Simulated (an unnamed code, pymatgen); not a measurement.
## CuGe: diffraction from a script

Wanted: positions, intensities and indices of the lines of CuGe. A made-up structure: cell and coordinates come from a PBEsol relaxation of a made-up starting structure.

Library: pymatgen 2026.9.24; kinematic powder X-ray diffraction, neutral independent atoms without anomalous dispersion, Lorentz-polarisation factor of an unpolarised beam without monochromator. For the neutron runs: kinematic powder neutron diffraction, constant wavelength, bound coherent scattering lengths of natural elements, Lorentz factor 1/(sin² θ cos θ), nuclear scattering alone.

## Run 1: Cu Kα (mean) X-rays, λ = 1.54184 Å

POSCAR:

```
sample
1.0
    3.9322886200     0.0000000000     0.0000000000
    0.0000000000     3.9322886200     0.0000000000
    0.0000000000     0.0000000000     3.6952209600
Ge Cu
2 2
Direct
0.50000000 0.00000000 0.50046000
0.00000000 0.50000000 0.49954000
0.00000000 0.00000000 0.00000000
0.50000000 0.50000000 0.00000000
```

File run.py:

```python
from pymatgen.analysis.diffraction.xrd import XRDCalculator
from pymatgen.core import Structure

s = Structure.from_file("POSCAR")
print(s.composition.formula, "|", len(s), "sites | density %.3f g/cm^3" % s.density)
calc = XRDCalculator(wavelength="CuKa", debye_waller_factors={"Ge": 1.09, "Cu": 1.16})
pat = calc.get_pattern(s, two_theta_range=(10, 125))
from math import pi
print("  2theta        Q        d        I  hkl")
for tt, d, i, hkls in zip(pat.x, pat.d_hkls, pat.y, pat.hkls):
    if i >= 1:
        print(f"{tt:8.3f} {2 * pi / d:8.4f} {d:8.4f} {i:8.2f}  " + " ".join("(" + " ".join(map(str, h["hkl"])) + ")x%d" % h["multiplicity"] for h in hkls))
```

```console
$ python run.py
```

```text
Cu2 Ge2 | 4 sites | density 7.916 g/cm^3
  2theta        Q        d        I  hkl
  40.605   2.8280   2.2218   100.00  (1 1 1)x8
  46.170   3.1957   1.9661    33.09  (2 0 0)x4
  49.322   3.4007   1.8476    13.26  (0 0 2)x2
  67.354   4.5194   1.3903     8.72  (2 2 0)x4
  69.860   4.6666   1.3464    15.28  (2 0 2)x8
  81.706   5.3313   1.1786    17.72  (3 1 1)x16
  86.399   5.5792   1.1262     7.44  (1 1 3)x8
  87.889   5.6559   1.1109     7.07  (2 2 2)x8
 103.293   6.3914   0.9831     2.43  (4 0 0)x4
 113.129   6.8014   0.9238     1.09  (0 0 4)x2
 118.081   6.9891   0.8990     4.29  (3 3 1)x8
 122.507   7.1458   0.8793     4.29  (4 2 0)x8
 123.515   7.1800   0.8751     8.61  (3 1 3)x16
```

Time and hardware: 1.5 s on 4 threads of Arm Neoverse V1 (shared host), peak memory 0.18 GiB.

13 lines are printed; the strongest is 111 at 40.60° (d = 2.222 Å).

## Run 2: neutrons of λ = 1.225 Å

File sample.cif:

```cif
data_sample
_cell_length_a 3.93229
_cell_length_b 3.93229
_cell_length_c 3.69522
_cell_angle_alpha 90.0000
_cell_angle_beta 90.0000
_cell_angle_gamma 90.0000
_space_group_name_H-M_alt 'P4/nmm'
_space_group_IT_number 129
loop_
_space_group_symop_operation_xyz
  'x,y,z'
  '-y+1/2,x+1/2,z'
  '-x,-y,z'
  'y+1/2,-x+1/2,z'
  'x+1/2,-y+1/2,-z'
  '-y,-x,-z'
  '-x+1/2,y+1/2,-z'
  'y,x,-z'
  '-x+1/2,-y+1/2,-z'
  'y,-x,-z'
  'x+1/2,y+1/2,-z'
  '-y,x,-z'
  '-x,y,z'
  'y+1/2,x+1/2,z'
  'x,-y,z'
  '-y+1/2,-x+1/2,z'
loop_
_atom_site_label
_atom_site_type_symbol
_atom_site_fract_x
_atom_site_fract_y
_atom_site_fract_z
_atom_site_occupancy
  Ge1 Ge 0.500000 0.000000 0.50046 1
  Cu1 Cu 0.000000 0.000000 0.000000 1
```

File run.py:

```python
from pymatgen.analysis.diffraction.neutron import NDCalculator
from pymatgen.io.cif import CifParser

s = CifParser("sample.cif", occupancy_tolerance=1.01).parse_structures(primitive=False)[0]
print(s.composition.formula, "|", len(s), "sites | density %.3f g/cm^3" % s.density)
calc = NDCalculator(wavelength=1.225, debye_waller_factors={"Ge": 0.88, "Cu": 1.0})
pat = calc.get_pattern(s, two_theta_range=(5, 80))
print("2theta      d       I   hkl x multiplicity")
for tt, d, i, hkls in zip(pat.x, pat.d_hkls, pat.y, pat.hkls):
    if i >= 0.5:
        print("%7.3f %7.4f %7.2f  " % (tt, d, i) + " ".join("(" + " ".join(map(str, h["hkl"])) + ")x%d" % h["multiplicity"] for h in hkls))
```

```console
$ python run.py
```

```text
Cu2 Ge2 | 4 sites | density 7.916 g/cm^3
2theta      d       I   hkl x multiplicity
 32.005  2.2218  100.00  (1 1 1)x8
 36.302  1.9661   38.58  (2 0 0)x4
 38.721  1.8476   16.88  (0 0 2)x2
 52.279  1.3903   18.09  (2 2 0)x4
 54.119  1.3464   33.65  (2 0 2)x8
 62.625  1.1786   49.68  (3 1 1)x16
 65.895  1.1262   22.36  (1 1 3)x8
 66.920  1.1109   21.66  (2 2 2)x8
 77.078  0.9831    8.14  (4 0 0)x4
```

It took 1.4 s on 4 threads of Arm Neoverse V1 (shared host), peak memory 0.18 GiB.

9 lines are printed; the strongest is 111 at 32.01° (d = 2.222 Å).

## Run 3: Co Kα1 X-rays, λ = 1.78896 Å

File run.py:

```python
from pymatgen.analysis.diffraction.xrd import XRDCalculator
from pymatgen.core import Lattice, Structure

s = Structure.from_spacegroup(
    "P4/nmm", Lattice.tetragonal(3.93229, 3.69522),
    ["Ge", "Cu"],
    [[0.5, 0, 0.50046],
     [0, 0, 0]], tol=1e-3)
print(s.composition.formula, "|", len(s), "sites | density %.3f g/cm^3" % s.density)
calc = XRDCalculator(wavelength="CoKa1", debye_waller_factors={"Ge": 0.39, "Cu": 0.33})
pat = calc.get_pattern(s, two_theta_range=(5, 120))
from math import pi
print("  2theta        Q        d        I  hkl")
for tt, d, i, hkls in zip(pat.x, pat.d_hkls, pat.y, pat.hkls):
    if i >= 1:
        print(f"{tt:8.3f} {2 * pi / d:8.4f} {d:8.4f} {i:8.2f}  " + " ".join("(" + " ".join(map(str, h["hkl"])) + ")x%d" % h["multiplicity"] for h in hkls))
```

```console
$ python run.py
```

```text
Cu2 Ge2 | 4 sites | density 7.916 g/cm^3
  2theta        Q        d        I  hkl
  47.481   2.8280   2.2218   100.00  (1 1 1)x8
  54.122   3.1957   1.9661    33.49  (2 0 0)x4
  57.911   3.4007   1.8476    13.54  (0 0 2)x2
  80.089   4.5194   1.3903    10.12  (2 2 0)x4
  83.264   4.6666   1.3464    18.32  (2 0 2)x8
  98.746   5.3313   1.1786    26.52  (3 1 1)x16
 105.170   5.5792   1.1262    12.53  (1 1 3)x8
 107.256   5.6559   1.1109    12.41  (2 2 2)x8
```

Time and hardware: 1.3 s on 4 threads of Arm Neoverse V1, with other jobs on the host, peak memory 0.18 GiB.

8 lines are printed; the strongest is 111 at 47.48° (d = 2.222 Å).

## Run 4

run.py:

```python
from pymatgen.analysis.diffraction.xrd import XRDCalculator
from pymatgen.core import Structure

s = Structure.from_file("sample.cif")
print(s.composition.formula, "|", len(s), "sites | density %.3f g/cm^3" % s.density)
calc = XRDCalculator(wavelength=8.048)
pat = calc.get_pattern(s, two_theta_range=(5, 90))
from math import pi
print("  2theta        Q        d        I  hkl")
for tt, d, i, hkls in zip(pat.x, pat.d_hkls, pat.y, pat.hkls):
    if i >= 1:
        print(f"{tt:8.3f} {2 * pi / d:8.4f} {d:8.4f} {i:8.2f}  " + " ".join("(" + " ".join(map(str, h["hkl"])) + ")x%d" % h["multiplicity"] for h in hkls))
```

```console
$ python run.py
```

```text
Cu2 Ge2 | 4 sites | density 7.916 g/cm^3
ValueError: not enough values to unpack (expected 3, got 0)
```

It took 1.3 s on 4 threads of Arm Neoverse V1, on a shared host, peak memory 0.18 GiB.

What went wrong?

The fault: photon energy in keV typed as the wavelength. 8.048 keV is λ = 12.398/8.048 = 1.5406 Å. At λ = 8.048 Å only planes with d > λ/2 = 4.02 Å can diffract. This output isn't the pattern of the compound under the conditions meant.

**Reading.** The cell of run 1 is tetragonal, P4/nmm. In the true structure no condition holds for general hkl: the lattice is primitive. Further conditions: hk0: h+k=2n (conditions on zones mark glide planes, those on rows screw axes). Absences alone leave P4/n and P4/nmm; intensities must choose among them. The listed lines don't settle it: they also obey conditions that the true group lacks (for one, 0kl: k+l=2n), since the lines that break them are weak, overlapped or out of range. Groups such as P4_2/nnm, P4_2/ncm, P4/nbm, P4_2nm, P-4n2, P4_2/mnm, P4bm and P-4b2, each with conditions of its own, can't be excluded from this list. The lines of run 1 alone also index on a smaller cell.

[Logs are printed without paths, hosts, clocks, repeated set-up lines and the standing remarks that a program may print on its own settings, such as how far it seeks lower states.]

[A formula made up here can match a known compound.]
